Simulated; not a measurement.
# Simulated STM of Cu(311)

Aim: Tersoff-Hamann images and vacuum spectra of Cu(311).

Main program and level: unnamed code; plane-wave DFT, LDA, built-in PAW, in the first sound run; inputs show where later runs differ.

### 1. Set-up

The cell holds 9 atoms: 9 Cu. Its edges and angles: a = 2.553 Å, b = 4.421 Å, c = 25.708 Å, α = 90.0°, β = 90.0°, γ = 106.8°. Vacuum lies along c.

### 2. Relaxation

The structure is relaxed first, because levels and dipoles at a surface follow the positions of the outer atoms.

Input file input.yaml:

```yaml
crystal:
  lattice:
    - [2.55265548, 0.0, 0.0]
    - [-1.27632774, 4.23310022, 0.0]
    - [0.0, 0.0, 25.7076476314]
  atoms:
    - { symbol: Cu, position: [0.81818182, 0.63636364, 0.3306409097] }
    - { symbol: Cu, position: [0.09090909, 0.18181818, 0.3729806823] }
    - { symbol: Cu, position: [0.36363636, 0.72727273, 0.4153204549] }
    - { symbol: Cu, position: [0.63636364, 0.27272727, 0.4576602274] }
    - { symbol: Cu, position: [0.90909091, 0.81818182, 0.5] }
    - { symbol: Cu, position: [0.18181818, 0.36363636, 0.5423397726] }
    - { symbol: Cu, position: [0.45454545, 0.90909091, 0.5846795451] }
    - { symbol: Cu, position: [0.72727273, 0.45454545, 0.6270193177] }
    - { symbol: Cu, position: [0.0, 0.0, 0.6693590903] }
kpoints:
  mp_grid: { grid: [11, 7, 1] }
hamiltonian:
  xc: lda
scf:
  occupations: { method: fermi_dirac, width: 0.1 }
  convergence: { dr2_threshold: 1.0e-08 }
efield:
  axis: 3
  dipole_correction: true
  ramp_position: 0.97
  ramp_width: 0.06
relax:
  f_tol: 0.015
  max_steps: 90
  constraints: [{ sites: [0, 1, 2] }]
output:
  write_potential: true
  write_density: true
  volumetric_format: npy
```

Run with:

```
> dft run input.yaml --threads 4 --pin off --max-ram 6144MiB --backend cpu --events-out ev --progress --plain --runs-dir out
```

Numbers of over 12 decimals in the logs are rounded to 6 here.

Output:

```text
Warning: crystal.symmetry: narrowed to the stabiliser of the k-point mesh — unitary ops 2 → 1; excluded 1 operation that carries a point of the 11×7×1 mesh (shift [0, 0, 0]) off the mesh (the run samples exactly the mesh kpoints.mp_grid names, as under crystal.symmetry.detect: false, and its converged state has the mesh's symmetry, not the crystal's; ε∞, the Born charges and the force constants of a linear response (`dielectric:` by the response, `phonons.method: dfpt`) are averaged over those of the crystal's operations that the state keeps within a tolerance, where `mesh_tensors`, `unaveraged_element` or `gamma_mean_max_change_ev_ang2` stands beside them; [rest of the remark cut]
Engine: dft, aarch64-unknown-linux-gnu
Pseudopotentials: kind: paw
Pseudopotential: Cu, paw, valence charge 19, recommended cutoff 420 eV (normal), Cu.paw
Functional definition: SPW92
  exchange = slater_x
  correlation = pw_c
Crystal: 9 atoms, lattice volume = 277.788 Å³
Basis set: ecut = 420 eV, 5475 PW (Γ)
Bands: 103, of which v1, the nominal top of the filled ones, is band 86 counted from 1 (85 counted from 0)
Symmetry: 1 space group operations
k-points: 39 of 77 (time reversal used)
Non-local potential: Cu, projectors of the file, l = 0: 3, l = 1: 2, l = 2: 3, l = 3: 1
PAW form: soft (Blöchl's): semilocal exchange-correlation on the pseudo side does not see the compensation charge
PAW frozen core: Cu, regenerated for the run's functional, and the local potential with it (the file was generated under x = pbe(κ = 0.804, μ = 0.219515), c = pbe(β = 0.066725))
PAW one-centre angular grid: Cu, 590 points (default); XC on 64 Gauss nodes
Initial density: superposition of atomic densities (neutral atoms: chi_scale 0, normalization atom), corrected by the library's trained network
Initial wavefunctions: pseudopotential atomic-orbital guess
Functional: x = slater, c = lda
SCF iter   1: F=—  HF=-58998.288088 eV  |F-HF|=—  |Δ(HF+E_count)|=         —  Δρ=1.43e-2  dr2=2.97e-1  ethr=1.77e-3  p=-0.000 e·Å  D=-8.00e-11 V/Å  ΔV_dip=0.00 eV  dr2_dipole=1.25e-8  V_vac-E_F(+/−)=4.65/4.65 eV  ⟨swp⟩=7.3  Hψ=16795  notcnv=0  defer=148
efield: sawtooth ramp at fractional position 0.9700 (set: `efield.ramp_position`, or a place that a band, a saddle search or an elastic batch's reference lends), width 0.0600; the density the first Hamiltonian is built on has a dipole p = -0.000 e·Å; the dipole correction subtracts the counter field D = -8.00e-11 V/Å, which shifts the + side's vacuum level by +0.00 eV against the − side's; the planar-averaged density in the ramp window peaks in size at 5.5e-6 e/Å³
preconditioner: auto → LDOS  [metal: Δε(μ)=0.024 eV  Ē_g=8.243 eV  σ=0.100 eV  W_gap=0.06  n_scr=54 (ndim 8)  ℏωp=22.2 eV  f_vac=0.574  D(μ)=3.02/eV (n_scr^D=10)  β→1.0]
SCF iter   2: F=—  HF=-58998.905714 eV  |F-HF|=—  |Δ(HF+E_count)|=   6.18e-1  Δρ=4.08e-2  dr2=2.49e0  ethr=1.74e-4  p=-0.000 e·Å  D=-1.29e-4 V/Å  ΔV_dip=0.00 eV  dr2_dipole=4.55e-7  V_vac-E_F(+/−)=4.91/4.91 eV  ⟨swp⟩=3.0  Hψ=10152  notcnv=0  defer=270
SCF iter   3: F=—  HF=-58998.233116 eV  |F-HF|=—  |Δ(HF+E_count)|=   6.73e-1  Δρ=3.22e-3  dr2=1.66e-2  ethr=1.74e-4  p=-0.000 e·Å  D=-1.70e-5 V/Å  ΔV_dip=0.00 eV  dr2_dipole=9.89e-8  V_vac-E_F(+/−)=4.77/4.77 eV  ⟨swp⟩=2.9  Hψ=8623  notcnv=0  defer=277
SCF iter   4: F=—  HF=-58998.228923 eV  |F-HF|=—  |Δ(HF+E_count)|=   4.19e-3  Δρ=1.62e-3  dr2=4.49e-3  ethr=9.73e-6  p=-0.000 e·Å  D=-9.09e-6 V/Å  ΔV_dip=0.00 eV  dr2_dipole=5.39e-7  V_vac-E_F(+/−)=4.78/4.78 eV  ⟨swp⟩=3.1  Hψ=7783  notcnv=0  defer=271
SCF iter   5: F=—  HF=-58998.228156 eV  |F-HF|=—  |Δ(HF+E_count)|=   7.67e-4  Δρ=2.37e-4  dr2=1.21e-4  ethr=2.62e-6  p=-0.000 e·Å  D=-8.08e-6 V/Å  ΔV_dip=0.00 eV  dr2_dipole=8.64e-8  V_vac-E_F(+/−)=4.79/4.79 eV  ⟨swp⟩=2.0  Hψ=5730  notcnv=0  defer=271
SCF iter   6: F=—  HF=-58998.228159 eV  |F-HF|=—  |Δ(HF+E_count)|=   2.93e-6  Δρ=1.40e-4  dr2=3.57e-5  ethr=7.10e-8  p=-0.000 e·Å  D=-9.24e-7 V/Å  ΔV_dip=0.00 eV  dr2_dipole=9.65e-8  V_vac-E_F(+/−)=4.79/4.79 eV  ⟨swp⟩=2.7  Hψ=7092  notcnv=0  defer=271
SCF iter   7: F=—  HF=-58998.228152 eV  |F-HF|=—  |Δ(HF+E_count)|=   7.64e-6  Δρ=3.50e-5  dr2=3.16e-6  ethr=2.09e-8  p=-0.000 e·Å  D=-4.76e-6 V/Å  ΔV_dip=0.00 eV  dr2_dipole=2.54e-9  V_vac-E_F(+/−)=4.79/4.79 eV  ⟨swp⟩=2.1  Hψ=5714  notcnv=0  defer=271
SCF iter   8: F=—  HF=-58998.228122 eV  |F-HF|=—  |Δ(HF+E_count)|=   2.92e-5  Δρ=1.01e-5  dr2=4.74e-7  ethr=1.85e-9  p=-0.000 e·Å  D=-1.53e-6 V/Å  ΔV_dip=0.00 eV  dr2_dipole=6.49e-10  V_vac-E_F(+/−)=4.79/4.79 eV  ⟨swp⟩=2.0  Hψ=5646  notcnv=0  defer=271
SCF iter   9: F=—  HF=-58998.228123 eV  |F-HF|=—  |Δ(HF+E_count)|=   7.02e-7  Δρ=1.22e-5  dr2=3.02e-7  ethr=2.77e-10  p=-0.000 e·Å  D=-2.51e-6 V/Å  ΔV_dip=0.00 eV  dr2_dipole=3.06e-9  V_vac-E_F(+/−)=4.79/4.79 eV  ⟨swp⟩=2.0  Hψ=5691  notcnv=0  defer=271
SCF iter  10: F=—  HF=-58998.228123 eV  |F-HF|=—  |Δ(HF+E_count)|=   1.07e-8  Δρ=3.94e-6  dr2=3.64e-8  ethr=1.77e-10  p=0.000 e·Å  D=8.36e-8 V/Å  ΔV_dip=-0.00 eV  dr2_dipole=1.58e-10  V_vac-E_F(+/−)=4.79/4.79 eV  ⟨swp⟩=2.0  Hψ=5561  notcnv=0  defer=271
SCF iter  11: F=-58998.228123 eV  HF=-58998.228123 eV  |F-HF|=3.86e-9  |Δ(HF+E_count)|=   1.06e-8  Δρ=1.81e-6  dr2=7.86e-9  ethr=5.85e-12  p=-0.000 e·Å  D=-4.60e-7 V/Å  ΔV_dip=0.00 eV  dr2_dipole=1.02e-10  V_vac-E_F(+/−)=4.79/4.79 eV  ⟨swp⟩=9.1  Hψ=26411  notcnv=0
SCF 1 converged in 11 iterations: F = -58998.228123 eV  dr2 = 7.86e-9
  greatest PAW one-centre occupation: 1.000 electrons in one spin orbital (limit 2), on the Cu atom at site 0 (counted from 0), in its partial waves of l = 0
relax step   1: F+E_penalty+E_count = -58998.22812315 eV  Δ(F+E_penalty+E_count) = +0.000e0 eV  max|allowed force component| = 1.020e0 eV/Å  Δτ_max = 0.0000 Å  (11 SCF iters, accepted)
Initial density: handed on by an earlier stage of this run
Initial wavefunctions: those handed on with the density
iter 1 solved again at ethr=3.57e-4 eV; its pass at ethr=3.10e-3 eV (dr2=6.11e-1 eV) is discarded
SCF iter   1: F=—  HF=-58998.523715 eV  |F-HF|=—  |Δ(HF+E_count)|=         —  Δρ=1.78e-2  dr2=6.47e-1  ethr=3.57e-4  p=0.000 e·Å  D=7.14e-8 V/Å  ΔV_dip=-0.00 eV  dr2_dipole=6.15e-2  V_vac-E_F(+/−)=4.76/4.76 eV  ⟨swp⟩=1.5  Hψ=16167  notcnv=0  defer=223
[...]
SCF 3 converged in 13 iterations: F = -58998.455737 eV  dr2 = 4.81e-9
relax step   3: F+E_penalty+E_count = -58998.45573735 eV  Δ(F+E_penalty+E_count) = -7.942e-2 eV  max|allowed force component| = 1.731e-1 eV/Å  Δτ_max = 0.1948 Å  (13 SCF iters, accepted)
[...]
relax step   4: F+E_penalty+E_count = -58998.47793034 eV  Δ(F+E_penalty+E_count) = -2.219e-2 eV  max|allowed force component| = 7.360e-2 eV/Å  Δτ_max = 0.2000 Å  (15 SCF iters, accepted)
SCF iter   1: F=—  HF=-58998.498065 eV  |F-HF|=—  |Δ(HF+E_count)|=         —  Δρ=4.65e-3  dr2=3.28e-2  ethr=4.49e-4  p=-0.005 e·Å  D=-2.98e-3 V/Å  ΔV_dip=0.08 eV  dr2_dipole=1.03e-3  V_vac-E_F(+/−)=4.85/4.77 eV  ⟨swp⟩=4.3  Hψ=8773  notcnv=0  defer=290
efield: sawtooth ramp at fractional position 0.9700 (set: `efield.ramp_position`, or a place that a band, a saddle search or an elastic batch's reference lends), width 0.0600; the density the first Hamiltonian is built on has a dipole p = -0.005 e·Å; the dipole correction subtracts the counter field D = -2.98e-3 V/Å, which shifts the + side's vacuum level by +0.08 eV against the − side's; the planar-averaged density in the ramp window peaks in size at 5.9e-6 e/Å³
preconditioner: auto → LDOS  [metal: Δε(μ)=0.042 eV  Ē_g=8.645 eV  σ=0.100 eV  W_gap=0.10  n_scr=54 (ndim 8)  ℏωp=22.2 eV  f_vac=0.592  D(μ)=2.99/eV (n_scr^D=10)  β→1.0]
SCF iter   2: F=—  HF=-58998.482494 eV  |F-HF|=—  |Δ(HF+E_count)|=   1.56e-2  Δρ=1.39e-3  dr2=7.12e-3  ethr=1.92e-5  p=-0.003 e·Å  D=-2.09e-3 V/Å  ΔV_dip=0.05 eV  dr2_dipole=1.34e-3  V_vac-E_F(+/−)=4.83/4.78 eV  ⟨swp⟩=2.1  Hψ=8034  notcnv=0  defer=290
SCF iter   3: F=—  HF=-58998.480861 eV  |F-HF|=—  |Δ(HF+E_count)|=   1.63e-3  Δρ=9.40e-4  dr2=1.73e-3  ethr=4.16e-6  p=-0.004 e·Å  D=-2.68e-3 V/Å  ΔV_dip=0.07 eV  dr2_dipole=1.31e-4  V_vac-E_F(+/−)=4.85/4.78 eV  ⟨swp⟩=3.1  Hψ=8775  notcnv=0  defer=290
SCF iter   4: F=—  HF=-58998.480646 eV  |F-HF|=—  |Δ(HF+E_count)|=   2.15e-4  Δρ=4.61e-4  dr2=4.01e-4  ethr=1.01e-6  p=-0.004 e·Å  D=-2.49e-3 V/Å  ΔV_dip=0.06 eV  dr2_dipole=3.58e-5  V_vac-E_F(+/−)=4.84/4.77 eV  ⟨swp⟩=2.0  Hψ=6024  notcnv=0  defer=290
SCF iter   5: F=—  HF=-58998.480606 eV  |F-HF|=—  |Δ(HF+E_count)|=   3.97e-5  Δρ=1.61e-4  dr2=6.01e-5  ethr=2.35e-7  p=-0.004 e·Å  D=-2.63e-3 V/Å  ΔV_dip=0.07 eV  dr2_dipole=8.33e-6  V_vac-E_F(+/−)=4.84/4.77 eV  ⟨swp⟩=2.0  Hψ=5856  notcnv=0  defer=290
SCF iter   6: F=—  HF=-58998.480589 eV  |F-HF|=—  |Δ(HF+E_count)|=   1.71e-5  Δρ=2.49e-5  dr2=1.90e-6  ethr=3.52e-8  p=-0.004 e·Å  D=-2.66e-3 V/Å  ΔV_dip=0.07 eV  dr2_dipole=5.59e-7  V_vac-E_F(+/−)=4.84/4.77 eV  ⟨swp⟩=2.0  Hψ=7067  notcnv=0  defer=290
SCF iter   7: F=—  HF=-58998.480569 eV  |F-HF|=—  |Δ(HF+E_count)|=   1.95e-5  Δρ=1.43e-5  dr2=6.12e-7  ethr=1.11e-9  p=-0.004 e·Å  D=-2.68e-3 V/Å  ΔV_dip=0.07 eV  dr2_dipole=1.57e-7  V_vac-E_F(+/−)=4.84/4.77 eV  ⟨swp⟩=3.1  Hψ=7498  notcnv=0  defer=290
SCF iter   8: F=—  HF=-58998.480570 eV  |F-HF|=—  |Δ(HF+E_count)|=   5.43e-7  Δρ=5.75e-6  dr2=1.52e-7  ethr=3.58e-10  p=-0.004 e·Å  D=-2.68e-3 V/Å  ΔV_dip=0.07 eV  dr2_dipole=4.61e-8  V_vac-E_F(+/−)=4.84/4.77 eV  ⟨swp⟩=2.1  Hψ=5248  notcnv=0  defer=290
SCF iter   9: F=—  HF=-58998.480570 eV  |F-HF|=—  |Δ(HF+E_count)|=   2.72e-7  Δρ=2.50e-6  dr2=1.22e-8  ethr=8.88e-11  p=-0.004 e·Å  D=-2.69e-3 V/Å  ΔV_dip=0.07 eV  dr2_dipole=1.45e-9  V_vac-E_F(+/−)=4.84/4.77 eV  ⟨swp⟩=2.2  Hψ=5367  notcnv=0  defer=290
SCF iter  10: F=-58998.480570 eV  HF=-58998.480570 eV  |F-HF|=3.37e-9  |Δ(HF+E_count)|=   2.01e-8  Δρ=1.59e-6  dr2=4.40e-9  ethr=5.85e-12  p=-0.004 e·Å  D=-2.69e-3 V/Å  ΔV_dip=0.07 eV  dr2_dipole=1.99e-10  V_vac-E_F(+/−)=4.84/4.77 eV  ⟨swp⟩=9.2  Hψ=26987  notcnv=0
SCF 5 converged in 10 iterations: F = -58998.480570 eV  dr2 = 4.40e-9
relax step   5: F+E_penalty+E_count = -58998.48057027 eV  Δ(F+E_penalty+E_count) = -2.640e-3 eV  max|allowed force component| = 5.504e-3 eV/Å  Δτ_max = 0.0527 Å  (10 SCF iters, accepted)
NSCF: frozen V_eff on 39 k-points
the band table was solved once a step of the walk had ended and its energy, with any forces and stress, was formed, with the checks that follow a solve (20284 applications of the Hamiltonian). They found nothing against the state; the energy, forces and stress were not computed again (output.eigenvalues in the input reference)
WARN: The output density's exchange-correlation potential varies sharply where the density is thin. Do not read a vacuum level from v_tot or v_xc, or from such a field of the output density. On a cell that repeats whose density bears no net charge and no dipole along the vacuum's axis use v_es (v_loc + v_h of the components); under efield.dipole_correction with no amplitude use v_es + v_field, which holds any externa [...]
SCF converged after 10 iterations
Free energy (F): -58998.480570 eV
Harris-Foulkes:  -58998.480570 eV  (|F-HF|=3.37e-9)
Internal energy: -58998.383314 eV  (E = F + TS)
E sigma→0 (E₀):  -58998.431942 eV
Entropy (-TS):   -0.097256 eV (-10.806 meV/atom)
Fermi energy:    3.323609 eV
Dipole field:    D = -0.002705 V/Å  (p = -0.004152 e·Å, saw-weighted, corrected)
Work function:   Φ+ = 4.8422 eV   Φ− = 4.7726 eV
Levels:          The Fermi level and band energies are counted from a zero that moves with the ramp; work functions are not
--- Per-component energies (eV) ---
  E_band       = -5496.836533
  E_kinetic    = 2707.102647
  E_local      = -466674.249551  (includes V_loc(G=0)·N_el)
  E_nonlocal   = 3555.215421
  E_hartree    = 230016.394038
  E_xc         = -799.748022
  E_vxc        = -1037.201781  (∫ρ·V_xc dr)
  E_paw        = -14345.794879  (= ΣΔE_a)
  E_vpaw       = -4080.425362  (= ΣTr[D̂ρ^β])
  E_aug_tail   = 0.001968  (compensation charges beyond the density's cutoff)
  E_efield     = 0.000006  (sawtooth field / dipole correction)
  E_vefield    = -0.077362  (∫n·V_field dr)
  E_ewald      = 186538.648118
  E_core_change = 4.046941  (= ΣΔE_core)
  E_smearing   = -0.097256  (= −TS)
  E_closure    = 0.000000  (closes the sum)
  Σ components = -58998.480570   (vs F -58998.480570, Δ=0.00e0)
--- Forces (eV/Å), atoms counted from 1 ---
  atom   1  Cu     0.00257334    -0.06119632     0.99549280
  atom   2  Cu    -0.00110592     0.00000302    -0.26145556
  atom   3  Cu    -0.00156291     0.04604541    -0.73440652
  atom   4  Cu     0.00006599     0.00550379     0.00159671
  atom   5  Cu     0.00011207     0.00157954     0.00061623
  atom   6  Cu    -0.00017086     0.00132387     0.00440420
  atom   7  Cu     0.00014904     0.00275703    -0.00329364
  atom   8  Cu    -0.00023287     0.00202937    -0.00235907
  atom   9  Cu     0.00016937     0.00201698    -0.00064973
  max |Σ_I F_I| component: 6.27e-5 eV/Å
--- Band table (eV; the first three rows and the last of 39) ---
  k-point 0: bands = [... 82 lower, 1.7922, 1.8292, 1.8532, 2.9237, 3.0013, 4.4257, 4.9252, 5.7267, ... 13 higher]
  k-point 1: bands = [... 82 lower, 1.7988, 1.8366, 1.8571, 2.2801, 3.0107, 3.5297, 4.8680, 4.9924, ... 13 higher]
  k-point 2: bands = [... 82 lower, 1.8153, 1.8274, 1.8475, 1.8721, 2.3680, 3.2462, 3.4636, 4.6242, ... 13 higher]
  k-point 38: bands = [... 82 lower, 2.5964, 3.3407, 4.4710, 4.7581, 5.2461, 5.7069, 6.3427, 7.2869, ... 13 higher]
--- Relaxed structure (5 steps of the walk, 5 accepted, 0 SCFs on fresh bases) ---
  F+E_penalty+E_count = -58998.48057027 eV   max|allowed force component| = 5.504e-3 eV/Å
  atoms:
    - { symbol: Cu, position: [0.81818182, 0.63636364, 0.330641] }
    - { symbol: Cu, position: [0.090909, 0.181818, 0.3729806823] }
    - { symbol: Cu, position: [0.363636365, 0.72727273, 0.415320] }
    - { symbol: Cu, position: [0.637919, 0.276075, 0.454396] }
    - { symbol: Cu, position: [0.914262, 0.829313, 0.494353] }
    - { symbol: Cu, position: [0.191348, 0.383752, 0.534942] }
    - { symbol: Cu, position: [0.465478, 0.932507, 0.573378] }
    - { symbol: Cu, position: [0.749485, 0.500206, 0.616439] }
    - { symbol: Cu, position: [0.024811, 0.051931, 0.648981] }
```

It took 6.6 min on 4 threads of Arm Neoverse N1, shared host; peak memory 1.4 GiB.

Step by step:

| step | energy less that of the first step (eV) | largest force component (eV/Å) |
| --- | --- | --- |
| 1 | 0.0000 | 1.0204 |
| 2 | -0.1482 | 0.6700 |
| 3 | -0.2276 | 0.1731 |
| 4 | -0.2498 | 0.0736 |
| 5 | -0.2524 | 0.0055 |

The atoms that moved most (Å):

| atom | dx | dy | dz | length |
| --- | --- | --- | --- | --- |
| Cu9 | -0.003 | 0.220 | -0.524 | 0.568 |
| Cu8 | -0.002 | 0.193 | -0.272 | 0.334 |
| Cu7 | -0.002 | 0.099 | -0.291 | 0.307 |
| Cu6 | -0.001 | 0.085 | -0.190 | 0.208 |
| Cu5 | -0.001 | 0.047 | -0.145 | 0.153 |
| Cu4 | 0.000 | 0.014 | -0.084 | 0.085 |

The relaxed structure:

```cif
data_structure
_symmetry_space_group_name_H-M 'P 1'
_symmetry_Int_Tables_number 1
_cell_length_a 2.5527
_cell_length_b 4.4213
_cell_length_c 25.7076
_cell_angle_alpha 90.000
_cell_angle_beta 90.000
_cell_angle_gamma 106.779
_cell_volume 277.79
loop_
_atom_site_label
_atom_site_type_symbol
_atom_site_fract_x
_atom_site_fract_y
_atom_site_fract_z
_atom_site_occupancy
Cu1 Cu 0.81818 0.63636 0.33064 1
Cu2 Cu 0.09091 0.18182 0.37298 1
Cu3 Cu 0.36364 0.72727 0.41532 1
Cu4 Cu 0.63792 0.27608 0.45440 1
Cu5 Cu 0.91426 0.82931 0.49435 1
Cu6 Cu 0.19135 0.38375 0.53494 1
Cu7 Cu 0.46548 0.93251 0.57338 1
Cu8 Cu 0.74949 0.50021 0.61644 1
Cu9 Cu 0.02481 0.05193 0.64898 1
```

Numbers from this step:

```
energy at zero smearing        : -58998.4319 eV
work function, upper face      : 4.842 eV
work function, lower face      : 4.773 eV
dipole along the normal        : -0.004152 e·Å
step between the vacuum levels : 0.06953 eV
```

The relaxation took 5 steps and lowered the energy by 0.25 eV; the largest force on the free atoms ends at 0.0055 eV/Å.

The work function of the upper face is 4.84 eV.

[end of part 1 of 3]

[Logs are printed without paths, hosts, clocks, repeated set-up lines and the standing remarks that a program may print on its own settings, such as how far it seeks lower states.]

[Hosts, paths, dates, database ids (printed as entryN), source tags and the programs' standing remarks are cut or masked in the printed files.]
